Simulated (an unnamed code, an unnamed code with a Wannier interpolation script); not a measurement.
## Settings in Wannier-interpolated G0W0: WS2 (2H monolayer)

Aim: vary the Wannier model and the GW settings for WS2 (2H monolayer) and see what the interpolated bands lose.

Program: the unnamed code. Level of theory: maximally localised Wannier functions, PBEsol, plane waves, PAW. Results are calculated unless marked as measured.

## Step 1: Set-up

The cell holds 3 atoms: 1 W and 2 S. Cell: a = 3.146 Å, b = 3.146 Å, c = 29.500 Å, α = 90.0°, β = 90.0°, γ = 120.0°. Vacuum lies along c.

The structure was relaxed with PBEsol. The structure was generated from a model, not taken from a measurement. The runs that relaxed it are not among those shown. Spin-orbit coupling is left out unless a step names it. The default PAW set here is soft_2. Its files were made with PBE. The Coulomb interaction is cut off across the vacuum.

## Step 2: Wannier model on 24×24×1

Localised functions give a small Hamiltonian that interpolates between mesh points at no cost.

input.yaml

```yaml
crystal:
  lattice:
    - [3.1456180949, 0.0, 0.0]
    - [-1.5728090474, 2.7241851808, 0.0]
    - [0.0, 0.0, 29.5]
  atoms:
    - { symbol: W, position: [0.3333333333, 0.6666666667, 0.5] }
    - { symbol: S, position: [0.6666666667, 0.3333333333, 0.5531219032] }
    - { symbol: S, position: [0.6666666667, 0.3333333333, 0.4468780968] }
  periodic: [true, true, false]
kpoints:
  mp_grid: { grid: [12, 12, 1] }
hamiltonian:
  xc: pbesol
scf:
  occupations: { method: fixed }
  n_extra_bands: 123
output:
  wannier:
    kmesh: [24, 24, 1]
    projections: [{ species: S, l: p, shell: 3 }, { species: W, l: d, shell: 5 }]
    minimise: true
    write_hr: true
    seedname: w
    conv_tol: 1.0e-07
    max_iter: 4000
    disentanglement:
      window: [-12.53, 1.03]
      frozen_window: [-12.53, -2.7]
      conv_tol: 1.0e-08
```

Launch:

```bash
dft run input.yaml --threads 12 --pin off --max-ram 27648MiB --backend cpu --events-out ev --progress --plain --runs-dir out
```

Numbers of over 12 decimals in the logs are rounded to 6 here.

The program printed:

```text
scf.n_extra_bands = 123 over 13 filled bands (N_el = 26.0): the run solves 136 bands
Engine: dft, x86_64-unknown-linux-gnu
Pseudopotentials: kind: paw
Pseudopotential: W, paw, valence charge 14, recommended cutoff 420 eV (normal), W.paw
Pseudopotential: S, paw, valence charge 6, recommended cutoff 420 eV (normal), S.paw
Functional definition: PBEsol
  exchange = pbesol_x
  correlation = pbesol_c
Crystal: 3 atoms, lattice volume = 252.793 Å³
Basis set: ecut = 420 eV, 4923 PW (Γ)
Bands: 136, of which v1, the nominal top of the filled ones, is band 13 counted from 1 (12 counted from 0)
Symmetry: 12 space group operations
Space group: P-6m2 (ITA 187), of the structure as read, at distance tolerance 6.3e-5 Å
k-points: 19 of 144 (time reversal used)
Non-local potential: W, projectors of the file, l = 0: 3, l = 1: 2, l = 2: 2, l = 3: 1
Non-local potential: S, projectors of the file, l = 0: 2, l = 1: 2, l = 2: 2
PAW form: soft (Blöchl's): semilocal exchange-correlation on the pseudo side does not see the compensation charge
PAW frozen core: W, regenerated for the run's functional, and the local potential with it (the file was generated under x = pbe(κ = 0.804, μ = 0.219515), c = pbe(β = 0.066725))
PAW frozen core: S, regenerated for the run's functional, and the local potential with it (the file was generated under x = pbe(κ = 0.804, μ = 0.219515), c = pbe(β = 0.066725))
PAW one-centre angular grid: W, 590 points (default); XC on 64 Gauss nodes
PAW one-centre angular grid: S, 110 points (default); XC on 64 Gauss nodes
Initial density: superposition of atomic densities (neutral atoms: chi_scale 0, normalization atom), corrected by the library's trained network
Initial wavefunctions: pseudopotential atomic-orbital guess
Functional: x = pbesol(κ = 0.804, μ = 0.123457), c = pbesol(β = 0.046)
SCF iter   1: F=—  HF=-12029.066003 eV  |F-HF|=—  |Δ(HF+E_count)|=         —  Δρ=4.31e-3  dr2=1.10e-1  ethr=1.77e-3  ⟨swp⟩=6.1  Hψ=9515  notcnv=0  defer=2297
preconditioner: auto → none  [insulator: Δε(μ)=1.918 eV  Ē_g=30.986 eV  n_scr=16 (ndim 8)  ℏωp=9.9 eV  f_vac=0.761  ε∞_Penn≈1.1]
SCF iter   2: F=—  HF=-12029.110606 eV  |F-HF|=—  |Δ(HF+E_count)|=   4.46e-2  Δρ=6.15e-3  dr2=3.65e-1  ethr=4.25e-4  ⟨swp⟩=2.5  Hψ=3114  notcnv=0  defer=2298  recentre
SCF iter   3: F=—  HF=-12029.050684 eV  |F-HF|=—  |Δ(HF+E_count)|=   5.99e-2  Δρ=1.55e-3  dr2=4.19e-3  ethr=4.25e-4  ⟨swp⟩=3.1  Hψ=665  notcnv=0  defer=2296
SCF iter   4: F=—  HF=-12029.054676 eV  |F-HF|=—  |Δ(HF+E_count)|=   3.99e-3  Δρ=4.87e-4  dr2=4.60e-4  ethr=1.61e-5  ⟨swp⟩=3.2  Hψ=2788  notcnv=0  defer=2299
SCF iter   5: F=—  HF=-12029.054747 eV  |F-HF|=—  |Δ(HF+E_count)|=   7.11e-5  Δρ=2.21e-4  dr2=6.64e-5  ethr=1.77e-6  ⟨swp⟩=3.3  Hψ=732  notcnv=0  defer=2299
SCF iter   6: F=—  HF=-12029.054665 eV  |F-HF|=—  |Δ(HF+E_count)|=   8.20e-5  Δρ=6.31e-5  dr2=1.04e-5  ethr=2.55e-7  ⟨swp⟩=2.9  Hψ=1405  notcnv=0  defer=2299
SCF iter   7: F=—  HF=-12029.054662 eV  |F-HF|=—  |Δ(HF+E_count)|=   2.47e-6  Δρ=2.22e-5  dr2=9.48e-7  ethr=3.98e-8  ⟨swp⟩=3.4  Hψ=840  notcnv=0  defer=2299
SCF iter   8: F=-12029.054662 eV  HF=-12029.054662 eV  |F-HF|=7.00e-8  |Δ(HF+E_count)|=   2.98e-7  Δρ=6.84e-6  dr2=9.39e-8  ethr=3.85e-10  ⟨swp⟩=26.6  Hψ=47409  notcnv=0
SCF 1 converged in 8 iterations: F = -12029.054662 eV  dr2 = 9.39e-8
[...]
NSCF: frozen V_eff on 64 k-points
the Wannier pass solved 64 of the 576 points of its mesh, and has the states at the others by symmetry: states obtained by the crystal's operations at points that were solved too leave a residual of 6.46e-13 eV (read by the count's bands and the next), within 8.33e-6 eV
SCF converged after 8 iterations
Free energy (F): -12029.054662 eV
Harris-Foulkes:  -12029.054662 eV  (|F-HF|=7.00e-8)
Internal energy: -12029.054662 eV  (E = F + TS)
E sigma→0 (E₀):  -12029.054662 eV
Fermi energy:    -5.739265 eV
--- Per-component energies (eV) ---
  E_band       = -623.218134
  E_kinetic    = 666.947285
  E_local      = -44001.021067  (includes V_loc(G=0)·N_el)
  E_nonlocal   = 60.298139
  E_hartree    = 21601.418268
  E_xc         = -458.639024
  E_vxc        = -414.864596  (∫ρ·V_xc dr)
  E_paw        = -9604.532789  (= ΣΔE_a)
  E_vpaw       = -137.420482  (= ΣTr[D̂ρ^β])
  E_aug_tail   = -0.000065  (compensation charges beyond the density's cutoff)
  E_ewald      = 19706.128900
  E_core_change = 0.345691  (= ΣΔE_core)
  E_smearing   = -0.000000  (= −TS)
  E_closure    = -0.000000  (closes the sum)
  Σ components = -12029.054662   (vs F -12029.054662, Δ=0.00e0)
--- Band table (eV; the first three rows and the last of 19) ---
  k-point 0: bands = [... 9 lower, -7.9216, -7.3073, -7.3073, -5.8664, -2.7490, -2.7490, -2.5721, -2.5721, ... 119 higher]
  k-point 1: bands = [... 9 lower, -8.3146, -7.4967, -7.1233, -5.9152, -2.8853, -2.8601, -2.6829, -2.5252, ... 119 higher]
  k-point 2: bands = [... 9 lower, -8.1435, -7.9363, -7.1262, -6.1612, -3.3450, -2.9208, -2.8557, -2.0154, ... 119 higher]
  k-point 18: bands = [... 9 lower, -9.6366, -9.0474, -8.1390, -5.7393, -3.8019, -2.4369, -1.5755, 0.0267, ... 119 higher]
  ° read free of the cell's end (the report's vacuum.weakly_bound_levels)
  °? not known for the slab's own: over its row's bound_up_to_ev there, or no deeper under its free states than its continued_xc_part_ev in size
Wannier search: line search 1 of at most 4000: gauge-dependent spread (as the search counts it) 1.5996330 Å², largest recent change 3.7e-1 Å² and fall left 5.8e-5 Å² against conv_tol 1.0e-7 Å², 0 stops escaped
```

Elapsed: 25 s, on 12 threads of Intel Xeon 6975P-C (Granite Rapids), shared host; peak memory 7 GiB; 4.4 min of CPU time.

This step gave:

* gauge-invariant spread: 20.75 Å²
* diagonal spread: 0.05477 Å²
* off-diagonal spread: 1.521 Å²
* total spread: 22.33 Å²
* least projectability: 0.4450
* localisation steps: 30
* disentanglement steps: 118
* r.m.s. interpolation error: 1.01e-4 eV
* r.m.s. error near the gap: 1.35e-4 eV

Near the gap the model misses directly solved bands by 0.1 meV r.m.s. and by 1 meV at most in the window tested. This tests the starting bands, not the corrections carried with them.

## Step 3: Wannier model on 12×12×1

input.yaml, as its differences from that of step 2:

```diff
@@ -19,3 +19,3 @@
   wannier:
-    kmesh: [24, 24, 1]
+    kmesh: [12, 12, 1]
     projections: [{ species: S, l: p, shell: 3 }, { species: W, l: d, shell: 5 }]
```

The program printed:

```text
[...]
Crystal: 3 atoms, lattice volume = 252.793 Å³
Basis set: ecut = 420 eV, 4923 PW (Γ)
Bands: 136, of which v1, the nominal top of the filled ones, is band 13 counted from 1 (12 counted from 0)
Symmetry: 12 space group operations
[...]
k-points: 19 of 144 (time reversal used)
[...]
SCF iter   1: F=—  HF=-12029.066003 eV  |F-HF|=—  |Δ(HF+E_count)|=         —  Δρ=4.31e-3  dr2=1.10e-1  ethr=1.77e-3  ⟨swp⟩=6.1  Hψ=9515  notcnv=0  defer=2297
[...]
SCF iter   8: F=-12029.054662 eV  HF=-12029.054662 eV  |F-HF|=7.00e-8  |Δ(HF+E_count)|=   2.98e-7  Δρ=6.84e-6  dr2=9.39e-8  ethr=3.85e-10  ⟨swp⟩=26.6  Hψ=47409  notcnv=0
SCF 1 converged in 8 iterations: F = -12029.054662 eV  dr2 = 9.39e-8
[...]
NSCF: frozen V_eff on 22 k-points
[...]
SCF converged after 8 iterations
Free energy (F): -12029.054662 eV
[...]
Internal energy: -12029.054662 eV  (E = F + TS)
E sigma→0 (E₀):  -12029.054662 eV
Fermi energy:    -5.739265 eV
[...]
--- Band table (eV; the first three rows and the last of 19) ---
  k-point 0: bands = [... 9 lower, -7.9216, -7.3073, -7.3073, -5.8664, -2.7490, -2.7490, -2.5721, -2.5721, ... 119 higher]
  k-point 1: bands = [... 9 lower, -8.3146, -7.4967, -7.1233, -5.9152, -2.8853, -2.8601, -2.6829, -2.5252, ... 119 higher]
  k-point 2: bands = [... 9 lower, -8.1435, -7.9363, -7.1262, -6.1612, -3.3450, -2.9208, -2.8557, -2.0154, ... 119 higher]
  k-point 18: bands = [... 9 lower, -9.6366, -9.0474, -8.1390, -5.7393, -3.8019, -2.4369, -1.5755, 0.0267, ... 119 higher]
  ° read free of the cell's end (the report's vacuum.weakly_bound_levels)
[...]
```

Wall time 13 s (12 threads); peak memory 2.3 GiB.

This step gave:

- gauge-invariant spread: 20.36 Å²
- diagonal spread: 0.05308 Å²
- off-diagonal spread: 1.552 Å²
- total spread: 21.97 Å²
- least projectability: 0.4450
- localisation steps: 37
- disentanglement steps: 51
- r.m.s. interpolation error: 5.77e-4 eV
- r.m.s. error near the gap: 7.95e-4 eV

Near the gap the model misses directly solved bands by 0.8 meV r.m.s. and by 4 meV at most in the window tested. This tests the starting bands, not the corrections carried with them.

Frozen up to 3.04 eV; above it the model need not follow the bands. The electronic bands at the labelled points (eV, zero at the valence-band top; v1 is the highest filled band, c1 the lowest empty one):

```tsv
point	v4	v3	v2	v1	c1	c2	c3	c4
Γ	-2.18	-1.57	-1.57	-0.13	2.99	2.99	3.17	3.17
halfway	-2.68	-1.96	-1.66	-0.92	2.32	2.64	3.24	4.24
M	-3.44	-2.17	-1.18	-0.95	3.01	3.43	4.07	4.86
halfway	-3.49	-2.80	-2.17	-0.44	2.67	3.71	3.84	4.90
K	-3.90	-3.31	-2.40	0.00	1.94	3.30	4.16	5.77
halfway	-3.51	-2.26	-1.34	-0.89	2.02	2.89	3.05	4.70
Γ	-2.18	-1.57	-1.57	-0.13	2.99	2.99	3.17	3.17
```

The same for Kohn-Sham, solved directly:

```tsv
point	v4	v3	v2	v1	c1	c2	c3	c4
Γ	-2.18	-1.57	-1.57	-0.13	2.99	2.99	3.17	3.17
M	-3.44	-2.17	-1.18	-0.95	3.01	3.43	4.07	4.86
K	-3.90	-3.31	-2.40	0.00	1.94	3.30	4.16	5.77
Γ	-2.18	-1.57	-1.57	-0.13	2.99	2.99	3.17	3.17
```

## Step 4: A faulty Wannier input

input.yaml, as its differences from that of step 3:

```diff
@@ -20,3 +20,3 @@
     kmesh: [12, 12, 1]
-    projections: [{ species: S, l: p, shell: 3 }, { species: W, l: d, shell: 5 }]
+    projections: [{ species: W, l: d, shell: 5 }]
     minimise: true
```

The program printed:

```text
scf.n_extra_bands = 123 over 13 filled bands (N_el = 26.0): the run solves 136 bands
Engine: dft, x86_64-unknown-linux-gnu
Pseudopotentials: kind: paw
Pseudopotential: W, paw, valence charge 14, recommended cutoff 420 eV (normal), W.paw
Pseudopotential: S, paw, valence charge 6, recommended cutoff 420 eV (normal), S.paw
Functional definition: PBEsol
  exchange = pbesol_x
  correlation = pbesol_c
Crystal: 3 atoms, lattice volume = 252.793 Å³
Basis set: ecut = 420 eV, 4923 PW (Γ)
Bands: 136, of which v1, the nominal top of the filled ones, is band 13 counted from 1 (12 counted from 0)
Symmetry: 12 space group operations
Space group: P-6m2 (ITA 187), of the structure as read, at distance tolerance 6.3e-5 Å
k-points: 19 of 144 (time reversal used)
Non-local potential: W, projectors of the file, l = 0: 3, l = 1: 2, l = 2: 2, l = 3: 1
Non-local potential: S, projectors of the file, l = 0: 2, l = 1: 2, l = 2: 2
PAW form: soft (Blöchl's): semilocal exchange-correlation on the pseudo side does not see the compensation charge
PAW frozen core: W, regenerated for the run's functional, and the local potential with it (the file was generated under x = pbe(κ = 0.804, μ = 0.219515), c = pbe(β = 0.066725))
PAW frozen core: S, regenerated for the run's functional, and the local potential with it (the file was generated under x = pbe(κ = 0.804, μ = 0.219515), c = pbe(β = 0.066725))
PAW one-centre angular grid: W, 590 points (default); XC on 64 Gauss nodes
PAW one-centre angular grid: S, 110 points (default); XC on 64 Gauss nodes
[...]
Free energy (F): -12029.054662 eV
Harris-Foulkes:  -12029.054662 eV  (|F-HF|=7.00e-8)
Internal energy: -12029.054662 eV  (E = F + TS)
E sigma→0 (E₀):  -12029.054662 eV
Fermi energy:    -5.739265 eV
--- Per-component energies (eV) ---
  E_band       = -623.218134
  E_kinetic    = 666.947285
  E_local      = -44001.021067  (includes V_loc(G=0)·N_el)
  E_nonlocal   = 60.298139
  E_hartree    = 21601.418268
  E_xc         = -458.639024
  E_vxc        = -414.864596  (∫ρ·V_xc dr)
  E_paw        = -9604.532789  (= ΣΔE_a)
  E_vpaw       = -137.420482  (= ΣTr[D̂ρ^β])
  E_aug_tail   = -0.000065  (compensation charges beyond the density's cutoff)
  E_ewald      = 19706.128900
  E_core_change = 0.345691  (= ΣΔE_core)
  E_smearing   = -0.000000  (= −TS)
  E_closure    = -0.000000  (closes the sum)
  Σ components = -12029.054662   (vs F -12029.054662, Δ=0.00e0)
--- Band table (eV; the first three rows and the last of 19) ---
  k-point 0: bands = [... 9 lower, -7.9216, -7.3073, -7.3073, -5.8664, -2.7490, -2.7490, -2.5721, -2.5721, ... 119 higher]
  k-point 1: bands = [... 9 lower, -8.3146, -7.4967, -7.1233, -5.9152, -2.8853, -2.8601, -2.6829, -2.5252, ... 119 higher]
  k-point 2: bands = [... 9 lower, -8.1435, -7.9363, -7.1262, -6.1612, -3.3450, -2.9208, -2.8557, -2.0154, ... 119 higher]
  k-point 18: bands = [... 9 lower, -9.6366, -9.0474, -8.1390, -5.7393, -3.8019, -2.4369, -1.5755, 0.0267, ... 119 higher]
  ° read free of the cell's end (the report's vacuum.weakly_bound_levels)
  °? not known for the slab's own: over its row's bound_up_to_ev there, or no deeper under its free states than its continued_xc_part_ev in size
WARN: one of the run's output files is refused, and neither it nor the files that depend on it are written in full: <dir> frozen window holds 9 > num_wann = 5 bands at ik = 0 (ik counts from 0, the k-points of the .win, .mmn and .eig files from 1)
Error: <dir> frozen window holds 9 > num_wann = 5 bands at ik = 0 (ik counts from 0, the k-points of the .win, .mmn and .eig files from 1)
[key lines of the parts left out:]
SCF converged after 8 iterations
```

It took 13 s on 12 threads; peak memory 2.3 GiB.

The run ended with an error after its SCF cycle had converged; no result of it is taken.

The program's message: “Error: <dir> frozen window holds 9 > num_wann = 5 bands at ik = 0 (ik counts from 0, the k-points of the .win, .mmn and .eig files from 1)”

The fault put into this input: trial orbitals that do not span the target bands.

(Part 1 of 2 ends here.)

[Paths, hosts, dates, memory and timing lines, banners, echoed tables and standing remarks are left out of the program output.]

[Logs are printed without paths, hosts, clocks, repeated set-up lines and the standing remarks that a program may print on its own settings, such as how far it seeks lower states.]

[Runs of the session that timed out or met a known fault of the program may be left out.]

[Hosts, paths, dates, database ids (printed as entryN), source tags and the programs' standing remarks are cut or masked in the printed files.]
